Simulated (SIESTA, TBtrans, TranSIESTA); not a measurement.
# Green-function transport: 4 layers of MgO(001) between W(100) leads (partly relaxed at zero bias, lead layers held)

A study of how the conductance of 4 layers of MgO(001) between W(100) leads (partly relaxed at zero bias, lead layers held) changes with the level of theory. The current runs along the third cell vector; the first and last atoms are layers of the leads.

Main program and level: SIESTA 5.4.2, TranSIESTA 5.4.2 and TBtrans 5.4.2; PBE, numerical atomic orbitals (DZP), PseudoDojo norm-conserving files converted to PSML; periodic bulk run, in the first sound run; inputs show where later runs differ.

Most raw output is cut from this account.

**1. The starting structure**

The cell holds 20 atoms: 12 W, 4 O and 4 Mg. Cell: a = 3.180 Å, b = 3.180 Å, c = 28.040 Å, α = 90.0°, β = 90.0°, γ = 90.0°. Regions: left electrode layer, 4 atoms (4 W); scattering region, 12 atoms (4 W, 4 O and 4 Mg); right electrode layer, 4 atoms (4 W). The structure's axis is c.

**2. Relaxation with the leads held**

Contact distances set the coupling to the leads, so they are relaxed before any transport step; the lead layers are held so that they stay copies of the electrode cell.

The input, RELAX.fdf:

```
SystemLabel RELAX
NumberOfAtoms 20
NumberOfSpecies 3
%block ChemicalSpeciesLabel
  1 74 W
  2 8 O
  3 12 Mg
%endblock ChemicalSpeciesLabel
LatticeConstant 1.0 Ang
%block LatticeVectors
  3.180000 0.000000 0.000000
  0.000000 3.180000 0.000000
  0.000000 0.000000 28.040000
%endblock LatticeVectors
AtomicCoordinatesFormat Ang
%block AtomicCoordinatesAndAtomicSpecies
  0.000000 0.000000 0.795000 1
  1.590000 1.590000 2.385000 1
  0.000000 0.000000 3.975000 1
  1.590000 1.590000 5.565000 1
  0.000000 0.000000 7.155000 1
  1.590000 1.590000 8.745000 1
  1.590000 1.590000 10.945000 2
  0.000000 0.000000 10.945000 3
  0.000000 0.000000 12.995000 2
  1.590000 1.590000 12.995000 3
  1.590000 1.590000 15.045000 2
  0.000000 0.000000 15.045000 3
  0.000000 0.000000 17.095000 2
  1.590000 1.590000 17.095000 3
  0.000000 0.000000 19.295000 1
  1.590000 1.590000 20.885000 1
  0.000000 0.000000 22.475000 1
  1.590000 1.590000 24.065000 1
  0.000000 0.000000 25.655000 1
  1.590000 1.590000 27.245000 1
%endblock AtomicCoordinatesAndAtomicSpecies
XC.Functional GGA
XC.Authors PBE
PAO.BasisSize DZP
PAO.EnergyShift 0.01 Ry
PAO.SplitNorm 0.15
Mesh.Cutoff 250 Ry
ElectronicTemperature 800 K
Spin non-polarized
MaxSCFIterations 70
SCF.MustConverge true
SCF.DM.Tolerance 0.001
SCF.H.Tolerance 0.01 eV
SCF.Mixer.Method Pulay
SCF.Mixer.Weight 0.05
SCF.Mixer.History 10
WriteMullikenPop 1
%block kgrid.MonkhorstPack
  6 0 0 0.0
  0 6 0 0.0
  0 0 2 0.0
%endblock kgrid.MonkhorstPack
Diag.ParallelOverK true
MD.TypeOfRun Broyden
MD.Steps 16
MD.MaxForceTol 0.08 eV/Ang
MD.MaxDispl 0.15 Ang
Geometry.Must.Converge false
WriteForces true
WriteMDXmol true
%block Geometry.Constraints
  atom [1 -- 4]
  atom [17 -- 20]
%endblock Geometry.Constraints
```

Run with:

```console
$ OMP_NUM_THREADS=1 mpirun -n 4 siesta RELAX.fdf > relax.out
```

Elapsed: 12 min, on 4 MPI ranks of Arm Neoverse V1, shared host; peak memory 1 GiB.

The run stopped without converging, so none of its numbers is a property of the system.

One of the self-consistent cycles on the way hit its cap; the geometry one move past that of the least force is carried on.

**3. One principal layer of the lead**

This step: PBE, numerical atomic orbitals (DZP), PseudoDojo norm-conserving files converted to PSML; periodic bulk run (SIESTA 5.4.2).

System of this step: principal layer of the lead. Symmetry: Im-3m, No. 229, cubic system. Conventional cell: a = 3.180 Å, b = 3.180 Å, c = 3.180 Å, α = 90.00°, β = 90.00°, γ = 90.00°. W has 8 W at 2.75 Å nearest.

The half-infinite leads enter through self-energies, which come from the Hamiltonian of one bulk principal layer. This run also gives the lead's Fermi level, to which the junction is matched.

The input, ELEC.fdf:

```
SystemLabel ELEC
NumberOfAtoms 4
NumberOfSpecies 3
%block ChemicalSpeciesLabel
  1 74 W
  2 8 O
  3 12 Mg
%endblock ChemicalSpeciesLabel
LatticeConstant 1.0 Ang
%block LatticeVectors
  3.180000 0.000000 0.000000
  0.000000 3.180000 0.000000
  0.000000 0.000000 6.360000
%endblock LatticeVectors
AtomicCoordinatesFormat Ang
%block AtomicCoordinatesAndAtomicSpecies
  0.000000 0.000000 0.795000 1
  1.590000 1.590000 2.385000 1
  0.000000 0.000000 3.975000 1
  1.590000 1.590000 5.565000 1
%endblock AtomicCoordinatesAndAtomicSpecies
XC.Functional GGA
XC.Authors PBE
PAO.BasisSize DZP
PAO.EnergyShift 0.01 Ry
PAO.SplitNorm 0.15
Mesh.Cutoff 300 Ry
ElectronicTemperature 300 K
Spin non-polarized
MaxSCFIterations 200
SCF.MustConverge true
SCF.DM.Tolerance 0.0001
SCF.H.Tolerance 0.001 eV
SCF.Mixer.Method Pulay
SCF.Mixer.Weight 0.05
SCF.Mixer.History 10
WriteMullikenPop 1
%block kgrid.MonkhorstPack
  8 0 0 0.0
  0 8 0 0.0
  0 0 16 0.0
%endblock kgrid.MonkhorstPack
Diag.ParallelOverK true
TS.HS.Save true
TS.DE.Save true
```

Run with:

```console
$ OMP_NUM_THREADS=1 mpirun -n 4 siesta ELEC.fdf > dzp.lead.out
```

Run time: 14 s. Hardware: 4 MPI ranks; peak memory 0.75 GiB.

This step gave:

```
free energy                                    : -8252.8292 eV
Fermi energy                                   : -2.904 eV
orbitals                                       : 76
largest coupling past the next principal layer : 0 eV
```

SIESTA lists orbital radii in bohr. The longest on the lead's atoms, 6.68 bohr, is 3.54 Å, so two such orbitals overlap up to 7.07 Å; the nearest atoms of layers two apart are 8.26 Å apart. The projectors of the pseudopotentials let the Hamiltonian reach a little farther than the overlap.

The open system couples each principal layer to its neighbours alone. The stored Hamiltonian has no element past the next layer.

**4. The junction at zero bias**

This step: PBE, numerical atomic orbitals (DZP), PseudoDojo norm-conserving files converted to PSML; open system by non-equilibrium Green functions (TranSIESTA 5.4.2).

System of this step: 4 layers of MgO(001) between W(100) leads as built, then partly relaxed. The cell holds 20 atoms: 12 W, 4 O and 4 Mg. Cell: a = 3.180 Å, b = 3.180 Å, c = 28.040 Å, α = 90.0°, β = 90.0°, γ = 90.0°. Regions: left electrode layer, 4 atoms (4 W); scattering region, 12 atoms (4 W, 4 O and 4 Mg); right electrode layer, 4 atoms (4 W). The structure's axis is c.

Now the junction itself. A periodic cycle gives a start, then the density is found from Green functions with open boundaries, summed on a complex contour that starts below the deepest valence shell.

The input, DEV.fdf:

```
SystemLabel DEV
NumberOfAtoms 20
NumberOfSpecies 3
%block ChemicalSpeciesLabel
  1 74 W
  2 8 O
  3 12 Mg
%endblock ChemicalSpeciesLabel
LatticeConstant 1.0 Ang
%block LatticeVectors
  3.180000 0.000000 0.000000
  0.000000 3.180000 0.000000
  0.000000 0.000000 28.040000
%endblock LatticeVectors
AtomicCoordinatesFormat Ang
%block AtomicCoordinatesAndAtomicSpecies
  0.000000 0.000000 0.795000 1
  1.590000 1.590000 2.385000 1
  0.000000 0.000000 3.975000 1
  1.590000 1.590000 5.565000 1
  0.000000 0.000000 7.219739 1
  1.590000 1.590000 8.706772 1
  1.590000 1.590000 10.944845 2
  0.000000 0.000000 10.878028 3
  0.000000 0.000000 12.980797 2
  1.590000 1.590000 12.993755 3
  1.590000 1.590000 15.059138 2
  0.000000 0.000000 15.046403 3
  0.000000 0.000000 17.095143 2
  1.590000 1.590000 17.161970 3
  0.000000 0.000000 19.333109 1
  1.590000 1.590000 20.820336 1
  0.000000 0.000000 22.475000 1
  1.590000 1.590000 24.065000 1
  0.000000 0.000000 25.655000 1
  1.590000 1.590000 27.245000 1
%endblock AtomicCoordinatesAndAtomicSpecies
XC.Functional GGA
XC.Authors PBE
PAO.BasisSize DZP
PAO.EnergyShift 0.01 Ry
PAO.SplitNorm 0.15
Mesh.Cutoff 300 Ry
ElectronicTemperature 300 K
Spin non-polarized
MaxSCFIterations 200
SCF.MustConverge true
SCF.DM.Tolerance 0.002
SCF.H.Tolerance 0.03 eV
TS.SCF.DM.Tolerance 0.0001
TS.SCF.H.Tolerance 2.205e-04 Ry
SCF.Mixer.Method Pulay
SCF.Mixer.Weight 0.05
SCF.Mixer.History 10
WriteMullikenPop 1
%block kgrid.MonkhorstPack
  8 0 0 0.0
  0 8 0 0.0
  0 0 2 0.0
%endblock kgrid.MonkhorstPack
%block TS.Elecs
  Left
  Right
%endblock TS.Elecs
%block TS.Elec.Left
  HS ELEC.TSHS
  DM-init bulk
  chemical-potential Left
  semi-inf-direction -A3
  electrode-position 1
  bulk true
  Eta 0.0001 eV
  Out-of-core true
  tbt.Out-of-core false
%endblock TS.Elec.Left
%block TS.Elec.Right
  HS ELEC.TSHS
  DM-init bulk
  chemical-potential Right
  semi-inf-direction +A3
  electrode-position end -1
  bulk true
  Eta 0.0001 eV
  Out-of-core true
  tbt.Out-of-core false
%endblock TS.Elec.Right
%block TS.ChemPots
  Left
  Right
%endblock TS.ChemPots
%block TS.ChemPot.Left
  mu V/2
  contour.eq
    begin
      C-Left
      T-Left
    end
%endblock TS.ChemPot.Left
%block TS.Contour.C-Left
  part circle
  from -100.0 eV + V/2 to -10 kT + V/2
  points 40
  method g-legendre
%endblock TS.Contour.C-Left
%block TS.Contour.T-Left
  part tail
  from prev to inf
  points 10
  method g-fermi
%endblock TS.Contour.T-Left
%block TS.ChemPot.Right
  mu -V/2
  contour.eq
    begin
      C-Right
      T-Right
    end
%endblock TS.ChemPot.Right
%block TS.Contour.C-Right
  part circle
  from -100.0 eV - V/2 to -10 kT - V/2
  points 40
  method g-legendre
%endblock TS.Contour.C-Right
%block TS.Contour.T-Right
  part tail
  from prev to inf
  points 10
  method g-fermi
%endblock TS.Contour.T-Right
TS.Elecs.Neglect.Principal true
TS.Contours.Eq.Pole 2.5 eV
%block TS.Contours.nEq
  neq
%endblock TS.Contours.nEq
%block TS.Contour.nEq.neq
  part line
  from -|V|/2 - 5 kT to |V|/2 + 5 kT
  delta 0.02 eV
  method mid-rule
%endblock TS.Contour.nEq.neq
Diag.ParallelOverK true
SaveElectrostaticPotential true
DM.UseSaveDM true
SolutionMethod transiesta
TS.Voltage 0 eV
TS.SCF.dQ.Converge false
TS.Contours.nEq.Eta 0.005 eV
```

Run with:

```console
$ OMP_NUM_THREADS=1 mpirun -n 4 siesta DEV.fdf > dzp.scf0.out
```

It took 24 min on 4 MPI ranks; peak memory 1.1 GiB.

The run stopped without converging, so none of its numbers is a property of the system.

The cycle did not converge within its cap.

**5. Self-consistent junction, 0 V, case periodic cell**

This step: PBE, numerical atomic orbitals (DZP), PseudoDojo norm-conserving files converted to PSML; periodic run of the junction (SIESTA 5.4.2).

Changed here: periodic cell. A periodic run needs no contour and no self-energies in its cycle; at zero bias it agrees with the open one where the leads screen well.

DEV.fdf, as its differences from that of step 4:

```diff
@@ -47,6 +47,4 @@
 SCF.MustConverge true
-SCF.DM.Tolerance 0.002
-SCF.H.Tolerance 0.03 eV
-TS.SCF.DM.Tolerance 0.0001
-TS.SCF.H.Tolerance 2.205e-04 Ry
+SCF.DM.Tolerance 0.0001
+SCF.H.Tolerance 0.001 eV
 SCF.Mixer.Method Pulay
@@ -144,5 +142,3 @@
 DM.UseSaveDM true
-SolutionMethod transiesta
-TS.Voltage 0 eV
-TS.SCF.dQ.Converge false
-TS.Contours.nEq.Eta 0.005 eV
+SolutionMethod diagon
+TS.HS.Save true
```

Run with:

```console
$ OMP_NUM_THREADS=1 mpirun -n 4 siesta DEV.fdf > periodic.scf0.out
```

The job ended after 100 s (4 MPI ranks; peak memory 1.1 GiB).

Counted from each run's Fermi level, the end layer's on-site energies lie 0.087 eV from those of the bulk electrode, a step that scatters a little. The largest force on an atom between the electrode layers is 0.55 eV/Å.

**6. Transmission at zero bias**

This step: PBE, numerical atomic orbitals (DZP), PseudoDojo norm-conserving files converted to PSML; Hamiltonian of the periodic cell between leads' self-energies (TBtrans 5.4.2).

With the Hamiltonian fixed, the transmission follows on an energy grid along the real axis; no further self-consistency is needed.

The input, TBT.fdf:

```
TS.Voltage 0 eV
TBT.HS DEV.TSHS
%block TBT.k
  16 0 0 0.0
  0 16 0 0.0
  0 0 1 0.0
%endblock TBT.k
%block TBT.Contour.line
  from -0.62 eV to 0.62 eV
  delta 0.04 eV
  method mid-rule
%endblock TBT.Contour.line
TBT.T.Bulk true
TBT.DOS.Gf true
TBT.T.Eig 0
TBT.Elecs.Eta 0.0001 eV
%include DEV.fdf
```

Run with:

```console
$ OMP_NUM_THREADS=1 mpirun -n 4 tbtrans TBT.fdf > periodic.tbt0.out
```

It took 52 s on 4 MPI ranks; peak memory 0.19 GiB.

This step gave:

| Quantity | Value |
| --- | --- |
| transmission at the Fermi level | 4.30e-4 |
| open channels of the lead | 1.351 |
| conductance | 0.001079 G₀ |
| conductance per area | 8.27e11 S/m² |
| thermopower | -186.7 μV/K |

One spin. Transmission against energy, zero at the Fermi level:

```tsv
energy (eV)	transmission
-0.600	6.7e-4
-0.560	3.4e-4
-0.520	1.7e-4
-0.480	1.7e-4
-0.440	1.5e-4
-0.400	0.00265
-0.360	0.00271
-0.320	2.9e-4
-0.280	5.8e-5
-0.240	4.2e-5
-0.200	3.0e-5
-0.160	2.9e-5
-0.120	7.0e-5
-0.080	7.3e-5
-0.040	1.6e-4
0.000	4.3e-4
0.040	0.00218
0.080	0.00316
0.120	0.0113
0.160	0.0160
0.200	0.00951
0.240	0.00960
0.280	0.0154
0.320	0.0208
0.360	0.0159
0.400	0.0129
0.440	0.0127
0.480	0.0141
0.520	0.0163
0.560	0.0196
0.600	0.0240
```

At the mean Fermi level; k in fractions of b1, b2. Transmission by k, the first 40 of 130 rows:

```tsv
k1	k2	weight	t
-0.4375	0	0.007812	2.46e-4
-0.375	0	0.007812	2.89e-5
-0.3125	0	0.007812	3.52e-5
-0.25	0	0.007812	5.12e-9
-0.1875	0	0.007812	4.29e-8
-0.125	0	0.007812	0.009319
-0.0625	0	0.007812	0.01152
0	0	0.003906	1.26e-6
0.5	0	0.003906	9.70e-5
-0.4375	0.0625	0.007812	2.12e-4
-0.375	0.0625	0.007812	3.36e-5
-0.3125	0.0625	0.007812	1.82e-5
-0.25	0.0625	0.007812	2.28e-8
-0.1875	0.0625	0.007812	3.61e-6
-0.125	0.0625	0.007812	6.55e-4
-0.0625	0.0625	0.007812	0.004203
0	0.0625	0.007812	0.01152
0.0625	0.0625	0.007812	0.004203
0.125	0.0625	0.007812	6.55e-4
0.1875	0.0625	0.007812	3.61e-6
0.25	0.0625	0.007812	2.28e-8
0.3125	0.0625	0.007812	1.82e-5
0.375	0.0625	0.007812	3.36e-5
0.4375	0.0625	0.007812	2.12e-4
0.5	0.0625	0.007812	3.87e-5
-0.4375	0.125	0.007812	3.81e-8
-0.375	0.125	0.007812	7.02e-8
-0.3125	0.125	0.007812	6.72e-7
-0.25	0.125	0.007812	1.48e-6
-0.1875	0.125	0.007812	4.59e-7
-0.125	0.125	0.007812	9.94e-6
-0.0625	0.125	0.007812	6.55e-4
0	0.125	0.007812	0.009319
0.0625	0.125	0.007812	6.55e-4
0.125	0.125	0.007812	9.94e-6
0.1875	0.125	0.007812	4.59e-7
0.25	0.125	0.007812	1.48e-6
0.3125	0.125	0.007812	6.72e-7
0.375	0.125	0.007812	7.02e-8
0.4375	0.125	0.007812	3.81e-8
```

Mulliken DOS an atom, one spin over height of the atomic layer and energy from the Fermi level.

log10 of the mean of each cell in states/eV. Values, 12 rows by 8 columns:
```
-0.3 -0.6 -1.7 -2.1 -2.1 -1.7 -0.6 -0.3
-0.3 -0.7 -1.7 -2.2 -2.2 -1.7 -0.7 -0.3
-0.5 -0.7 -1.7 -2.0 -2.0 -1.7 -0.7 -0.5
-0.5 -0.7 -1.7 -2.0 -2.0 -1.7 -0.7 -0.5
-0.2 -0.6 -1.6 -1.9 -1.9 -1.6 -0.6 -0.2
 0.0 -0.6 -1.8 -2.4 -2.4 -1.8 -0.6  0.0
-0.4 -0.6 -2.0 -3.0 -3.0 -2.0 -0.6 -0.4
-0.4 -0.5 -2.0 -3.2 -3.2 -2.0 -0.5 -0.4
-0.3 -0.5 -1.8 -3.1 -3.1 -1.8 -0.4 -0.3
 0.0  0.0 -1.2 -2.5 -2.5 -1.2  0.0  0.0
-0.1 -0.4 -1.6 -3.0 -3.0 -1.6 -0.4 -0.1
 0.0 -0.3 -1.5 -3.0 -3.0 -1.5 -0.3  0.0
```
Columns: height of the atomic layer (Å) from 7.22 to 20.8 (not evenly spaced); rows upwards: energy from the Fermi level (eV) from -0.6 to 0.6.

One spin. Open channels of the lead against energy, zero at the Fermi level:

```tsv
energy (eV)	open channels of the lead
-0.600	1.24
-0.560	1.15
-0.520	1.15
-0.480	1.13
-0.440	1.10
-0.400	1.13
-0.360	1.13
-0.320	1.16
-0.280	1.16
-0.240	1.12
-0.200	1.18
-0.160	1.18
-0.120	1.16
-0.080	1.26
-0.040	1.32
0.000	1.35
0.040	1.36
0.080	1.40
0.120	1.34
0.160	1.40
0.200	1.52
0.240	1.60
0.280	1.59
0.320	1.60
0.360	1.69
0.400	1.76
0.440	1.88
0.480	1.98
0.520	2.01
0.560	2.04
0.600	2.04
```

One spin; device region. Table of density of states, device by energy, zero at the Fermi level; read off at these points:

energy (eV), density of states, device (states/eV) and a bar from the least value:
```
   -0.600       3.09 ###############
   -0.560       2.76 #############
   -0.520       2.57 ###########
   -0.480       2.64 ############
   -0.440       2.46 ##########
   -0.400       3.47 ###################
   -0.360       4.77 #############################
   -0.320       4.89 ##############################
   -0.280       1.62 ####
   -0.240       1.41 ##
   -0.200       1.33 #
   -0.160       1.28 #
   -0.120       1.84 #####
   -0.080       1.30 #
   -0.040       1.19 
    0.000       1.55 ###
    0.040       4.62 ############################
    0.080       1.19 
    0.120       1.45 ##
    0.160       2.89 ##############
    0.200       1.53 ###
    0.240       1.16 
    0.280       1.19 
    0.320       1.20 
    0.360       1.19 
    0.400       1.26 #
    0.440       1.44 ##
    0.480       1.69 ####
    0.520       1.66 ####
    0.560       1.64 ####
    0.600       1.65 ####
```

The conductance is 0.00108 G0. That is a thermal mean; T at the Fermi level itself gives 4.3e-4 G0. By hand: With G0 = 2e²/h = 77.48 µS, G = 0.00108 × 77.48 µS = 0.0836 µS, a resistance of 12.0 MΩ a cell. Per area that is a resistance of 1.21 Ω µm². The largest transmission lies at k = (-0.06, 0.00), 0.012.

**7. The junction at zero bias, case basis SZP, periodic cell**

This step: PBE, numerical atomic orbitals (SZP), PseudoDojo norm-conserving files converted to PSML; periodic run of the junction (SIESTA 5.4.2).

Changed here: basis SZP, periodic cell. A smaller basis is cheaper as a rule and a larger one more complete; the conductance shows what that is worth. The electrode was run again at this level first.

DEV.fdf, as its differences from that of step 5:

```diff
@@ -39,3 +39,3 @@
 XC.Authors PBE
-PAO.BasisSize DZP
+PAO.BasisSize SZP
 PAO.EnergyShift 0.01 Ry
```

Run with:

```console
$ OMP_NUM_THREADS=1 mpirun -n 4 siesta DEV.fdf > szp.scf0.out
```

The job ended after 49 s (4 MPI ranks; peak memory 0.92 GiB).

Counted from each run's Fermi level, the end layer's on-site energies lie 0.10 eV from those of the bulk electrode, a step that scatters a little. The largest force on an atom between the electrode layers is 0.85 eV/Å.

**8. T(E) at 0 V**

This step: PBE, numerical atomic orbitals (SZP), PseudoDojo norm-conserving files converted to PSML; Hamiltonian of the periodic cell between leads' self-energies (TBtrans 5.4.2).

TBT.fdf is that of step 6.

Run with:

```console
$ OMP_NUM_THREADS=1 mpirun -n 4 tbtrans TBT.fdf > szp.tbt0.out
```

The job ended after 19 s (4 MPI ranks; peak memory 0.2 GiB).

One spin. Transmission against energy, zero at the Fermi level:

energy (eV), transmission and a bar:
```
   -0.600     0.0001 
   -0.560     0.0019 ##
   -0.480     0.0037 ####
   -0.440     0.0001 
   -0.360     0.0002 
   -0.320     0.0051 ######
   -0.240     0.0004 
   -0.200     0.0002 
   -0.160     0.0001 
   -0.080     0.0001 
   -0.040     0.0002 
    0.000     0.0004 
    0.040     0.0013 #
    0.080     0.0062 ########
    0.120     0.0144 ##################
    0.160     0.0063 ########
    0.200     0.0059 #######
    0.240     0.0096 ############
    0.280     0.0197 ########################
    0.320     0.0142 #################
    0.360     0.0105 #############
    0.440     0.0107 #############
    0.480     0.0129 ################
    0.560     0.0198 #########################
    0.600     0.0243 ##############################
```

The conductance is 0.00108 G0, within 0.5 % of that of the case periodic cell. That is a thermal mean; T at the Fermi level itself gives 4.0e-4 G0. Per area that is a resistance of 1.21 Ω µm².

**9. The junction at zero bias, case functional LDA, periodic cell**

This step: LDA, numerical atomic orbitals (DZP), PseudoDojo norm-conserving files converted to PSML; periodic run of the junction (SIESTA 5.4.2).

Changed here: functional LDA, periodic cell. The functional moves the levels of the channel against the Fermi level. The electrode was run again at this level first.

DEV.fdf, as its differences from that of step 7:

```diff
@@ -37,5 +37,5 @@
 %endblock AtomicCoordinatesAndAtomicSpecies
-XC.Functional GGA
-XC.Authors PBE
-PAO.BasisSize SZP
+XC.Functional LDA
+XC.Authors PW92
+PAO.BasisSize DZP
 PAO.EnergyShift 0.01 Ry
```

Run with:

```console
$ OMP_NUM_THREADS=1 mpirun -n 4 siesta DEV.fdf > lda.scf0.out
```

Wall time 98 s (4 MPI ranks); peak memory 1.1 GiB.

Counted from each run's Fermi level, the end layer's on-site energies lie 0.084 eV from those of the bulk electrode, a step that scatters a little. The largest force on an atom between the electrode layers is 0.46 eV/Å.

[end of part 1 of 2]

[Logs are printed without paths, hosts, clocks, repeated set-up lines and the standing remarks that a program may print on its own settings, such as how far it seeks lower states.]

[Hosts, paths, dates, database ids (printed as entryN), source tags and the programs' standing remarks are cut or masked in the printed files.]
